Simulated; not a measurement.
# H2Rh: relaxing a made-up structure

Starting from a made-up structure for H2Rh, the aim is the relaxed cell, its shortest contacts and, where a second run follows, its electronic structure.

Main program and level: unnamed code; DFT, PBE, plane-wave PAW, files of the set soft_1, scalar-relativistic, no spin, cell and ions relaxed at zero pressure; PAW set soft_1, in the first sound run; inputs show where later runs differ.

## 1. Starting point

It takes space group I4/mmm (No. 139, tetragonal). Conventional cell: a = 3.065 Å, b = 3.065 Å, c = 4.087 Å, α = 90.00°, β = 90.00°, γ = 90.00°. Nearest to Rh lie 8 H at 1.84 Å. H has 4 Rh at 1.84 Å nearest. Farther neighbours are not listed.

## 2. Relaxing cell and atoms

The guess takes its coordinates from another compound and its volume from a rule, so the cell and any free coordinates are relaxed together.

The input, input.yaml:

```yaml
crystal:
  lattice:
    - [-1.5325, 1.5325, 2.0435]
    - [1.5325, -1.5325, 2.0435]
    - [1.5325, 1.5325, -2.0435]
  atoms:
    - { symbol: Rh, position: [0.0, 0.0, 0.0] }
    - { symbol: H, position: [0.25, 0.75, 0.5] }
    - { symbol: H, position: [0.75, 0.25, 0.5] }
kpoints:
  mp_grid: { grid: [12, 12, 12] }
scf:
  occupations: { method: fermi_dirac, width: 0.05 }
hamiltonian:
  xc: pbe
  pseudopotentials: { kind: paw, paw: { folder: soft_1 } }
relax:
  f_tol: 0.015
  max_steps: 70
  cell: {}
output:
  forces: true
  stress: true
```

On the command line:

```sh
$ dft run input.yaml --threads 4 --pin off --max-ram 8192MiB --backend cpu --events-out ev --progress --plain --runs-dir out
```

Numbers of over 12 decimals in the logs are rounded to 6 here.

The log of the run:

```text
Engine: dft, aarch64-unknown-linux-gnu
Pseudopotentials: kind: paw
Pseudopotential: Rh, paw, valence charge 17, recommended cutoff 420 eV (normal), soft_1/Rh.paw
Pseudopotential: H, paw, valence charge 1, recommended cutoff 420 eV (normal), soft_1/H.paw
Functional definition: PBE
  parameter kappa = 0.804
  parameter beta = 0.066725
  exchange = pbe_x(kappa = kappa, mu = beta*pi^2/3)
  correlation = pbe_c(beta = beta)
Crystal: 3 atoms, lattice volume = 19.197 Å³
Basis set: ecut = 420 eV, 371 PW (Γ), exchange–correlation on 40×40×40 points (8 copies of the dense FFT grid, shifted against one another)
Bands: 14, of which v1, the nominal top of the filled ones, is band 10 counted from 1 (9 counted from 0)
Symmetry: 16 space group operations
Space group: I4/mmm (ITA 139), of the structure as read, at distance tolerance 2.7e-5 Å
k-points: 163 of 1728
Non-local potential: Rh, projectors of the file, l = 0: 3, l = 1: 2, l = 2: 2, l = 3: 1
Non-local potential: H, projectors of the file, l = 0: 2, l = 1: 1
PAW form: soft (Blöchl's): semilocal exchange-correlation on the pseudo side does not see the compensation charge
PAW one-centre angular grid: Rh, 590 points (default); XC on 64 Gauss nodes
PAW one-centre angular grid: H, 110 points (default); XC on 64 Gauss nodes
Initial density: superposition of atomic densities (chi_scale 0.1, normalization cell, long waves kept (reshape's long-wave potential 0.00 eV rms))
Initial wavefunctions: pseudopotential atomic-orbital guess
Functional: x = pbe(κ = 0.804, μ = 0.219515), c = pbe(β = 0.066725)
SCF iter   1: F=—  HF=-6435.055818 eV  |F-HF|=—  |Δ(HF+E_count)|=         —  Δρ=1.03e-1  dr2=1.83e0  ethr=3.10e-3  ⟨swp⟩=4.9  Hψ=11146  notcnv=0
preconditioner: auto → none  [metal: Δε(μ)=0.051 eV  Ē_g=12.017 eV  σ=0.050 eV  W_gap=0.24  n_scr=8 (ndim 8)  ℏωp=28.1 eV  f_vac=0.000  D(μ)=0.91/eV (n_scr^D=12)  sad-step TF]
SCF iter   2: F=—  HF=-6434.771433 eV  |F-HF|=—  |Δ(HF+E_count)|=   2.84e-1  Δρ=6.76e-2  dr2=8.21e-1  ethr=3.10e-3  ⟨swp⟩=2.0  Hψ=4262  notcnv=0  defer=14
SCF iter   3: F=—  HF=-6434.532133 eV  |F-HF|=—  |Δ(HF+E_count)|=   2.39e-1  Δρ=7.66e-3  dr2=8.64e-3  ethr=3.10e-3  ⟨swp⟩=2.1  Hψ=3723  notcnv=0  defer=14
SCF iter   4: F=—  HF=-6434.530805 eV  |F-HF|=—  |Δ(HF+E_count)|=   1.33e-3  Δρ=1.41e-3  dr2=1.50e-4  ethr=4.55e-5  ⟨swp⟩=2.5  Hψ=4636  notcnv=0  defer=18
SCF iter   5: F=—  HF=-6434.530835 eV  |F-HF|=—  |Δ(HF+E_count)|=   2.96e-5  Δρ=8.92e-5  dr2=4.41e-7  ethr=7.91e-7  ⟨swp⟩=2.7  Hψ=3546  notcnv=0  defer=18
SCF iter   6: F=—  HF=-6434.530855 eV  |F-HF|=—  |Δ(HF+E_count)|=   2.07e-5  Δρ=1.26e-5  dr2=1.27e-8  ethr=5.26e-10  ⟨swp⟩=4.0  Hψ=7072  notcnv=0
SCF iter   7: F=-6434.530855 eV  HF=-6434.530855 eV  |F-HF|=6.09e-11  |Δ(HF+E_count)|=   1.17e-9  Δρ=1.73e-6  dr2=2.50e-10  ethr=6.69e-11  ⟨swp⟩=1.9  Hψ=7557  notcnv=0
SCF 1 converged in 7 iterations: F = -6434.530855 eV  dr2 = 2.50e-10
  greatest PAW one-centre occupation: 1.000 electrons in one spin orbital (limit 2), on the Rh atom at site 0 (counted from 0), in its partial waves of l = 0
relax step   1: F+E_penalty+E_count = -6434.53085534 eV  Δ(F+E_penalty+E_count) = +0.000e0 eV  max|allowed force component| = 1.590e-18 eV/Å  Δτ_max = 0.0000 Å  P = +16.221 GPa  Ω = 19.197 Å³  (7 SCF iters, dr2 threshold 1.00e-7 eV, accepted)
Crystal: 3 atoms, lattice volume = 21.179 Å³
Basis set: ecut = 420 eV, 411 PW (Γ), exchange–correlation on 40×40×40 points (8 copies of the dense FFT grid, shifted against one another)
Initial density: handed on by an earlier stage of this run
Initial wavefunctions: those handed on with the density
iter 1 solved again at ethr=1.29e-4 eV; its pass at ethr=3.10e-3 eV (dr2=2.45e-2 eV) is discarded
SCF iter   1: F=—  HF=-6434.598974 eV  |F-HF|=—  |Δ(HF+E_count)|=         —  Δρ=1.18e-2  dr2=2.45e-2  ethr=1.29e-4  ⟨swp⟩=1.0  Hψ=15368  notcnv=0
preconditioner: auto → none  [metal: Δε(μ)=0.021 eV  Ē_g=11.387 eV  σ=0.050 eV  W_gap=0.10  n_scr=8 (ndim 8)  ℏωp=26.8 eV  f_vac=0.000  D(μ)=0.98/eV (n_scr^D=12)]
SCF iter   2: F=—  HF=-6434.593894 eV  |F-HF|=—  |Δ(HF+E_count)|=   5.08e-3  Δρ=5.58e-3  dr2=4.65e-3  ethr=1.29e-4  ⟨swp⟩=2.0  Hψ=2756  notcnv=0
SCF iter   3: F=—  HF=-6434.592736 eV  |F-HF|=—  |Δ(HF+E_count)|=   1.16e-3  Δρ=8.65e-4  dr2=1.50e-4  ethr=2.45e-5  ⟨swp⟩=1.4  Hψ=2352  notcnv=0
SCF iter   4: F=—  HF=-6434.592710 eV  |F-HF|=—  |Δ(HF+E_count)|=   2.58e-5  Δρ=1.20e-4  dr2=9.09e-7  ethr=7.89e-7  ⟨swp⟩=2.3  Hψ=3012  notcnv=0
iter 5 did not close the SCF: its close was put off for the readings that it lacked (scf_convergence_deferred on its scf_iter line)
SCF iter   5: F=-6434.592711 eV  HF=-6434.592711 eV  |F-HF|=3.42e-8  |Δ(HF+E_count)|=   1.45e-6  Δρ=1.99e-5  dr2=4.92e-8  ethr=4.78e-9  ⟨swp⟩=2.3  Hψ=3074  notcnv=0
SCF iter   6: F=-6434.592711 eV  HF=-6434.592711 eV  |F-HF|=2.01e-10  |Δ(HF+E_count)|=   1.24e-8  Δρ=2.46e-6  dr2=6.04e-10  ethr=2.59e-10  ⟨swp⟩=1.7  Hψ=7111  notcnv=0
SCF 2 converged in 6 iterations: F = -6434.592711 eV  dr2 = 6.04e-10
relax step   2: F+E_penalty+E_count = -6434.59271122 eV  Δ(F+E_penalty+E_count) = -6.186e-2 eV  max|allowed force component| = 8.674e-19 eV/Å  Δτ_max = 0.0000 Å  P = -4.521 GPa  Ω = 21.179 Å³  energy of the carried Pulay correction = -3.327e-3 eV  (6 SCF iters, dr2 threshold 3.00e-7 eV, accepted)
Crystal: 3 atoms, lattice volume = 20.733 Å³
iter 1 solved again at ethr=8.55e-6 eV; its pass at ethr=3.10e-3 eV (dr2=1.62e-3 eV) is discarded
SCF iter   1: F=—  HF=-6434.602876 eV  |F-HF|=—  |Δ(HF+E_count)|=         —  Δρ=3.07e-3  dr2=1.25e-3  ethr=8.55e-6  ⟨swp⟩=1.1  Hψ=14778  notcnv=0
preconditioner: auto → none  [metal: Δε(μ)=0.005 eV  Ē_g=11.543 eV  σ=0.050 eV  W_gap=0.03  n_scr=8 (ndim 8)  ℏωp=27.0 eV  f_vac=0.000  D(μ)=1.02/eV (n_scr^D=14)]
SCF iter   2: F=—  HF=-6434.602628 eV  |F-HF|=—  |Δ(HF+E_count)|=   2.48e-4  Δρ=1.41e-3  dr2=2.26e-4  ethr=6.59e-6  ⟨swp⟩=1.0  Hψ=2286  notcnv=0
SCF iter   3: F=—  HF=-6434.602586 eV  |F-HF|=—  |Δ(HF+E_count)|=   4.16e-5  Δρ=2.26e-4  dr2=9.29e-6  ethr=1.19e-6  ⟨swp⟩=1.1  Hψ=2296  notcnv=0
iter 4 did not close the SCF: its close was put off for the readings that it lacked (scf_convergence_deferred on its scf_iter line)
SCF iter   4: F=-6434.602584 eV  HF=-6434.602584 eV  |F-HF|=5.89e-8  |Δ(HF+E_count)|=   2.40e-6  Δρ=3.22e-5  dr2=6.74e-8  ethr=4.89e-8  ⟨swp⟩=2.3  Hψ=3172  notcnv=0
iter 5 did not close the SCF: its close was put off for the readings that it lacked (scf_convergence_deferred on its scf_iter line)
SCF iter   5: F=-6434.602584 eV  HF=-6434.602584 eV  |F-HF|=2.09e-9  |Δ(HF+E_count)|=   5.41e-8  Δρ=7.68e-6  dr2=4.05e-9  ethr=3.55e-10  ⟨swp⟩=2.8  Hψ=3755  notcnv=0
SCF iter   6: F=-6434.602584 eV  HF=-6434.602584 eV  |F-HF|=1.82e-12  |Δ(HF+E_count)|=   3.08e-9  Δρ=3.86e-7  dr2=1.06e-11  ethr=2.13e-11  ⟨swp⟩=1.0  Hψ=6233  notcnv=0
SCF 3 converged in 6 iterations: F = -6434.602584 eV  dr2 = 1.06e-11
relax step   3: F+E_penalty+E_count = -6434.60258383 eV  Δ(F+E_penalty+E_count) = -9.873e-3 eV  max|allowed force component| = 1.879e-18 eV/Å  Δτ_max = 0.0000 Å  P = -0.678 GPa  Ω = 20.733 Å³  energy of the carried Pulay correction = -2.610e-3 eV  (6 SCF iters, dr2 threshold 3.00e-7 eV, accepted)
Crystal: 3 atoms, lattice volume = 20.641 Å³
iter 1 solved again at ethr=9.56e-7 eV; its pass at ethr=3.10e-3 eV (dr2=1.82e-4 eV) is discarded
SCF iter   1: F=—  HF=-6434.603541 eV  |F-HF|=—  |Δ(HF+E_count)|=         —  Δρ=1.67e-3  dr2=1.51e-4  ethr=9.56e-7  ⟨swp⟩=2.0  Hψ=16330  notcnv=0
preconditioner: auto → none  [metal: Δε(μ)=0.003 eV  Ē_g=11.580 eV  σ=0.050 eV  W_gap=0.01  n_scr=8 (ndim 8)  ℏωp=27.1 eV  f_vac=0.000  D(μ)=1.04/eV (n_scr^D=14)]
SCF iter   2: F=—  HF=-6434.603536 eV  |F-HF|=—  |Δ(HF+E_count)|=   4.82e-6  Δρ=7.38e-4  dr2=2.70e-5  ethr=7.94e-7  ⟨swp⟩=1.0  Hψ=2282  notcnv=0
SCF iter   3: F=—  HF=-6434.603537 eV  |F-HF|=—  |Δ(HF+E_count)|=   3.96e-7  Δρ=7.21e-5  dr2=4.23e-7  ethr=1.42e-7  ⟨swp⟩=1.0  Hψ=2282  notcnv=0
iter 4 did not close the SCF: its close was put off for the readings that it lacked (scf_convergence_deferred on its scf_iter line)
SCF iter   4: F=-6434.603537 eV  HF=-6434.603537 eV  |F-HF|=2.75e-10  |Δ(HF+E_count)|=   7.07e-8  Δρ=1.09e-5  dr2=8.90e-9  ethr=2.22e-9  ⟨swp⟩=2.3  Hψ=3207  notcnv=0
iter 5 did not close the SCF: its close was put off for the readings that it lacked (scf_convergence_deferred on its scf_iter line)
SCF iter   5: F=-6434.603537 eV  HF=-6434.603537 eV  |F-HF|=2.78e-10  |Δ(HF+E_count)|=   2.49e-9  Δρ=3.33e-6  dr2=5.95e-10  ethr=4.69e-11  ⟨swp⟩=2.9  Hψ=3876  notcnv=0
SCF iter   6: F=-6434.603537 eV  HF=-6434.603537 eV  |F-HF|=9.09e-13  |Δ(HF+E_count)|=  4.09e-10  Δρ=2.24e-7  dr2=5.59e-12  ethr=3.13e-12  ⟨swp⟩=1.0  Hψ=6234  notcnv=0
SCF 4 converged in 6 iterations: F = -6434.603537 eV  dr2 = 5.59e-12
relax step   4: F+E_penalty+E_count = -6434.60353680 eV  Δ(F+E_penalty+E_count) = -9.530e-4 eV  max|allowed force component| = 1.590e-18 eV/Å  Δτ_max = 0.0000 Å  P = +0.169 GPa  Ω = 20.641 Å³  energy of the carried Pulay correction = -2.464e-3 eV  (6 SCF iters, dr2 threshold 3.00e-7 eV, accepted)
Crystal: 3 atoms, lattice volume = 20.659 Å³
iter 1 solved again at ethr=2.19e-7 eV; its pass at ethr=3.10e-3 eV (dr2=4.16e-5 eV) is discarded
SCF iter   1: F=—  HF=-6434.603561 eV  |F-HF|=—  |Δ(HF+E_count)|=         —  Δρ=5.57e-4  dr2=1.38e-5  ethr=2.19e-7  ⟨swp⟩=2.4  Hψ=14346  notcnv=0
preconditioner: auto → none  [metal: Δε(μ)=0.001 eV  Ē_g=11.576 eV  σ=0.050 eV  W_gap=0.01  n_scr=8 (ndim 8)  ℏωp=27.1 eV  f_vac=0.000  D(μ)=1.04/eV (n_scr^D=14)]
SCF iter   2: F=—  HF=-6434.603572 eV  |F-HF|=—  |Δ(HF+E_count)|=   1.07e-5  Δρ=2.45e-4  dr2=2.41e-6  ethr=7.25e-8  ⟨swp⟩=1.0  Hψ=2282  notcnv=0
iter 3 did not close the SCF: its close was put off for the readings that it lacked (scf_convergence_deferred on its scf_iter line)
SCF iter   3: F=-6434.603572 eV  HF=-6434.603572 eV  |F-HF|=1.41e-8  |Δ(HF+E_count)|=   2.11e-7  Δρ=2.56e-5  dr2=4.58e-8  ethr=1.27e-8  ⟨swp⟩=1.0  Hψ=2283  notcnv=0
iter 4 did not close the SCF: its close was put off for the readings that it lacked (scf_convergence_deferred on its scf_iter line)
SCF iter   4: F=-6434.603572 eV  HF=-6434.603572 eV  |F-HF|=8.51e-10  |Δ(HF+E_count)|=   3.67e-9  Δρ=3.99e-6  dr2=1.65e-9  ethr=2.41e-10  ⟨swp⟩=2.3  Hψ=3585  notcnv=0
iter 5 did not close the SCF: its close was put off for the readings that it lacked (scf_convergence_deferred on its scf_iter line)
SCF iter   5: F=-6434.603572 eV  HF=-6434.603572 eV  |F-HF|=1.91e-11  |Δ(HF+E_count)|=  2.19e-10  Δρ=1.15e-6  dr2=7.80e-11  ethr=8.70e-12  ⟨swp⟩=2.8  Hψ=3758  notcnv=0
SCF iter   6: F=-6434.603572 eV  HF=-6434.603572 eV  |F-HF|=5.46e-12  |Δ(HF+E_count)|=  3.00e-11  Δρ=1.79e-7  dr2=4.45e-12  ethr=1.00e-12  ⟨swp⟩=1.0  Hψ=5216  notcnv=0
SCF 5 converged in 6 iterations: F = -6434.603572 eV  dr2 = 4.45e-12
relax step   5: F+E_penalty+E_count = -6434.60357179 eV  Δ(F+E_penalty+E_count) = -3.499e-5 eV  max|allowed force component| = 1.735e-18 eV/Å  Δτ_max = 0.0000 Å  P = -0.001 GPa  Ω = 20.659 Å³  energy of the carried Pulay correction = -2.495e-3 eV  (6 SCF iters, dr2 threshold 2.96e-7 eV, accepted)
Basis set: ecut = 420 eV, 411 PW (Γ), exchange–correlation on 48×48×48 points (8 copies of the dense FFT grid, shifted against one another)
Initial wavefunctions: pseudopotential atomic-orbital guess (no wavefunctions were taken with the density)
iter 1 solved again at ethr=3.72e-7 eV; its pass at ethr=3.10e-3 eV (dr2=7.08e-5 eV) is discarded
SCF iter   1: F=—  HF=-6434.596456 eV  |F-HF|=—  |Δ(HF+E_count)|=         —  Δρ=3.78e-3  dr2=7.00e-5  ethr=3.72e-7  ⟨swp⟩=2.5  Hψ=16978  notcnv=0
preconditioner: auto → none  [metal: Δε(μ)=0.001 eV  Ē_g=11.578 eV  σ=0.050 eV  W_gap=0.00  n_scr=8 (ndim 8)  ℏωp=27.1 eV  f_vac=0.000  D(μ)=1.04/eV (n_scr^D=14)]
SCF iter   2: F=—  HF=-6434.604227 eV  |F-HF|=—  |Δ(HF+E_count)|=   7.77e-3  Δρ=1.89e-3  dr2=1.79e-5  ethr=3.69e-7  ⟨swp⟩=2.0  Hψ=2682  notcnv=0
SCF iter   3: F=—  HF=-6434.606680 eV  |F-HF|=—  |Δ(HF+E_count)|=   2.45e-3  Δρ=2.34e-4  dr2=1.45e-6  ethr=9.42e-8  ⟨swp⟩=2.1  Hψ=3148  notcnv=0
SCF iter   4: F=—  HF=-6434.606709 eV  |F-HF|=—  |Δ(HF+E_count)|=   2.92e-5  Δρ=1.92e-5  dr2=1.23e-8  ethr=7.63e-9  ⟨swp⟩=2.5  Hψ=3447  notcnv=0
SCF iter   5: F=—  HF=-6434.606709 eV  |F-HF|=—  |Δ(HF+E_count)|=   1.93e-7  Δρ=1.71e-6  dr2=1.71e-10  ethr=6.46e-11  ⟨swp⟩=2.7  Hψ=3658  notcnv=0
SCF iter   6: F=-6434.606709 eV  HF=-6434.606709 eV  |F-HF|=1.82e-12  |Δ(HF+E_count)|=  3.18e-10  Δρ=1.01e-7  dr2=2.45e-12  ethr=1.00e-12  ⟨swp⟩=5.0  Hψ=8570  notcnv=0
SCF 6 converged in 6 iterations: F = -6434.606709 eV  dr2 = 2.45e-12
relax step   6: F+E_penalty+E_count = -6434.60670931 eV  Δ(F+E_penalty+E_count) = -3.138e-3 eV  max|allowed force component| = 1.735e-18 eV/Å  Δτ_max = 0.0000 Å  P = +0.085 GPa  Ω = 20.659 Å³  stress off target by 2.07e-1 GPa  SCF on the basis re-selected at this cell (its energy is not comparable with the rows above)  (6 SCF iters)
basis re-selected at this cell: Δ(F+E_penalty+E_count) = -3.138e-3 eV, ΔP = +0.085 GPa vs the last step (what re-selecting the basis moved, of the pressure what is left beyond the Pulay correction that the steps carried, after the strain that the cell walked since its last selection, with what the two solves' SCF thresholds leave and, on support functions, any second-order correction that the steps lacked; it is no measure of the basis error at this ecutwfc). The dense FFT grid was sized anew with the basis: this SCF ran on 24×24×24 points, the steps before it on 20×20×20, so part of this shift can come from that change (see relax.cell in the input reference). [rest of the remark cut]
Crystal: 3 atoms, lattice volume = 20.668 Å³
iter 1 solved again at ethr=1.15e-7 eV; its pass at ethr=3.10e-3 eV (dr2=2.18e-5 eV) is discarded
SCF iter   1: F=—  HF=-6434.606726 eV  |F-HF|=—  |Δ(HF+E_count)|=         —  Δρ=3.82e-4  dr2=6.12e-6  ethr=1.15e-7  ⟨swp⟩=2.3  Hψ=14252  notcnv=0
preconditioner: auto → none  [metal: Δε(μ)=0.028 eV  Ē_g=11.579 eV  σ=0.050 eV  W_gap=0.14  n_scr=8 (ndim 8)  ℏωp=27.1 eV  f_vac=0.000  D(μ)=1.04/eV (n_scr^D=14)]
SCF iter   2: F=—  HF=-6434.606726 eV  |F-HF|=—  |Δ(HF+E_count)|=   2.59e-7  Δρ=1.68e-4  dr2=1.09e-6  ethr=3.22e-8  ⟨swp⟩=1.0  Hψ=2282  notcnv=0
iter 3 did not close the SCF: its close was put off for the readings that it lacked (scf_convergence_deferred on its scf_iter line)
SCF iter   3: F=-6434.606726 eV  HF=-6434.606726 eV  |F-HF|=2.54e-9  |Δ(HF+E_count)|=   1.28e-7  Δρ=1.66e-5  dr2=1.65e-8  ethr=5.72e-9  ⟨swp⟩=1.0  Hψ=2286  notcnv=0
iter 4 did not close the SCF: its close was put off for the readings that it lacked (scf_convergence_deferred on its scf_iter line)
SCF iter   4: F=-6434.606726 eV  HF=-6434.606726 eV  |F-HF|=3.71e-10  |Δ(HF+E_count)|=  7.09e-10  Δρ=2.44e-6  dr2=6.41e-10  ethr=8.70e-11  ⟨swp⟩=2.5  Hψ=3634  notcnv=0
iter 5 did not close the SCF: its close was put off for the readings that it lacked (scf_convergence_deferred on its scf_iter line)
SCF iter   5: F=-6434.606726 eV  HF=-6434.606726 eV  |F-HF|=1.27e-11  |Δ(HF+E_count)|=  9.46e-11  Δρ=7.05e-7  dr2=2.47e-11  ethr=3.37e-12  ⟨swp⟩=2.6  Hψ=3543  notcnv=0
SCF iter   6: F=-6434.606726 eV  HF=-6434.606726 eV  |F-HF|=0.00e0  |Δ(HF+E_count)|=  1.27e-11  Δρ=1.12e-7  dr2=1.69e-12  ethr=1.00e-12  ⟨swp⟩=1.0  Hψ=5216  notcnv=0
SCF 7 converged in 6 iterations: F = -6434.606726 eV  dr2 = 1.69e-12
relax step   7: F+E_penalty+E_count = -6434.60672568 eV  Δ(F+E_penalty+E_count) = -1.637e-5 eV  max|allowed force component| = 1.012e-18 eV/Å  Δτ_max = 0.0000 Å  P = +0.003 GPa  Ω = 20.668 Å³  energy of the carried Pulay correction = -1.440e-5 eV  (6 SCF iters, dr2 threshold 1.08e-7 eV, accepted)
iter 1 solved again at ethr=2.07e-9 eV; its pass at ethr=3.10e-3 eV (dr2=3.94e-7 eV) is discarded
SCF iter   1: F=—  HF=-6434.606738 eV  |F-HF|=—  |Δ(HF+E_count)|=         —  Δρ=8.57e-6  dr2=1.75e-9  ethr=2.07e-9  ⟨swp⟩=4.0  Hψ=19075  notcnv=0
preconditioner: auto → none  [metal: Δε(μ)=0.027 eV  Ē_g=11.578 eV  σ=0.050 eV  W_gap=0.13  n_scr=8 (ndim 8)  ℏωp=27.1 eV  f_vac=0.000  D(μ)=1.04/eV (n_scr^D=14)]
SCF iter   2: F=—  HF=-6434.606739 eV  |F-HF|=—  |Δ(HF+E_count)|=   4.58e-7  Δρ=4.13e-6  dr2=3.64e-10  ethr=9.23e-12  ⟨swp⟩=2.3  Hψ=3424  notcnv=0
iter 3 did not close the SCF: its close was put off for the readings that it lacked (scf_convergence_deferred on its scf_iter line)
SCF iter   3: F=-6434.606739 eV  HF=-6434.606739 eV  |F-HF|=3.18e-11  |Δ(HF+E_count)|=   2.48e-9  Δρ=4.87e-7  dr2=7.88e-12  ethr=1.92e-12  ⟨swp⟩=2.0  Hψ=3103  notcnv=0
iter 4 did not close the SCF: its close was put off for the readings that it lacked (scf_convergence_deferred on its scf_iter line)
SCF iter   4: F=-6434.606739 eV  HF=-6434.606739 eV  |F-HF|=1.82e-12  |Δ(HF+E_count)|=  3.27e-11  Δρ=5.75e-8  dr2=2.95e-13  ethr=1.00e-12  ⟨swp⟩=1.0  Hψ=2282  notcnv=0
iter 5 did not close the SCF: its close was put off for the readings that it lacked (scf_convergence_deferred on its scf_iter line)
SCF iter   5: F=-6434.606739 eV  HF=-6434.606739 eV  |F-HF|=1.82e-12  |Δ(HF+E_count)|=  1.82e-12  Δρ=1.32e-8  dr2=1.28e-14  ethr=1.00e-12  ⟨swp⟩=1.0  Hψ=2282  notcnv=0
iter 6 did not close the SCF: its close was put off for the readings that it lacked (scf_convergence_deferred on its scf_iter line)
SCF iter   6: F=-6434.606739 eV  HF=-6434.606739 eV  |F-HF|=9.09e-13  |Δ(HF+E_count)|=  9.09e-13  Δρ=1.55e-9  dr2=2.61e-16  ethr=1.00e-12  ⟨swp⟩=1.0  Hψ=2282  notcnv=0
SCF iter   7: F=-6434.606739 eV  HF=-6434.606739 eV  |F-HF|=2.73e-12  |Δ(HF+E_count)|=  2.73e-12  Δρ=1.82e-10  dr2=2.86e-18  ethr=1.00e-12  ⟨swp⟩=2.0  Hψ=5721  notcnv=0
SCF 8 converged in 7 iterations: F = -6434.606739 eV  dr2 = 2.86e-18
relax step   8: F+E_penalty+E_count = -6434.60673853 eV  Δ(F+E_penalty+E_count) = -1.285e-5 eV  max|allowed force component| = 2.891e-19 eV/Å  Δτ_max = 0.0000 Å  P = +0.004 GPa  Ω = 20.668 Å³  stress off target by 2.43e-2 GPa  SCF on the basis re-selected at this cell (its energy is not comparable with the rows above)  (7 SCF iters)
basis re-selected at this cell: Δ(F+E_penalty+E_count) = -1.285e-5 eV, ΔP = +0.001 GPa vs the last step (what re-selecting the basis moved, of the pressure what is left beyond the Pulay correction that the steps carried, after the strain that the cell walked since its last selection, with what the two solves' SCF thresholds leave and, on support functions, any second-order correction that the steps lacked; it is no m [...]
SCF converged after 7 iterations
Free energy (F): -6434.606739 eV
Harris-Foulkes:  -6434.606739 eV  (|F-HF|=2.73e-12)
Internal energy: -6434.598419 eV  (E = F + TS)
E sigma→0 (E₀):  -6434.602579 eV
Entropy (-TS):   -0.008320 eV (-2.773 meV/atom)
Fermi energy:    15.542535 eV
--- Per-component energies (eV) ---
  E_band       = -178.826253
  E_kinetic    = 564.188916
  E_local      = -1876.807111  (includes V_loc(G=0)·N_el)
  E_nonlocal   = 302.161143
  E_hartree    = 699.001794
  E_xc         = -219.228242
  E_vxc        = -275.890945  (∫ρ·V_xc dr)
  E_paw        = -3605.134388  (= ΣΔE_a)
  E_vpaw       = -290.479094  (= ΣTr[D̂ρ^β])
  E_aug_tail   = -0.002750  (compensation charges beyond the density's cutoff)
  E_ewald      = -2298.777782
  E_smearing   = -0.008320  (= −TS)
  E_closure    = -0.000000  (closes the sum)
  Σ components = -6434.606739   (vs F -6434.606739, Δ=0.00e0)
--- Forces (eV/Å), atoms counted from 1 ---
  atom   1  Rh     0.00000000     0.00000000     0.00000000
  atom   2  H      0.00000000    -0.00000000     0.00000000
  atom   3  H      0.00000000     0.00000000     0.00000000
  max |Σ_I F_I| component: 4.34e-19 eV/Å
--- Stress (GPa, compression-positive) ---
       -0.006752      -0.000000      -0.000000
       -0.000000      -0.006752      -0.000000
        0.000000       0.000000       0.024334
  P = ⅓ Tr σ = 0.0036 GPa (0.036 kbar)
--- Relaxed structure (6 steps of the walk, 6 accepted, 2 SCFs on fresh bases) ---
  F+E_penalty+E_count = -6434.60673853 eV   max|allowed force component| = 2.891e-19 eV/Å   (the final SCF, on the basis selected at the relaxed cell)
  cell:  # Å, volume = 20.6684 Å³
    - [-1.540521, 1.540521, 2.177272]
    - [1.540521, -1.540521, 2.177272]
    - [1.540521, 1.540521, -2.177272]
  atoms:
    - { symbol: Rh, position: [0, 0, 0] }
    - { symbol: H, position: [0.250000, 0.750000, 0.500000] }
    - { symbol: H, position: [0.750000, 0.250000, 0.500000] }
```

It took 4.2 s on 4 threads of Arm Neoverse V2, shared host; peak memory 0.33 GiB.

(Continued in part 2 of 2.)

[Logs are printed without paths, hosts, clocks, repeated set-up lines and the standing remarks that a program may print on its own settings, such as how far it seeks lower states.]

[Hosts, paths, dates, database ids (printed as entryN), source tags and the programs' standing remarks are cut or masked in the printed files.]
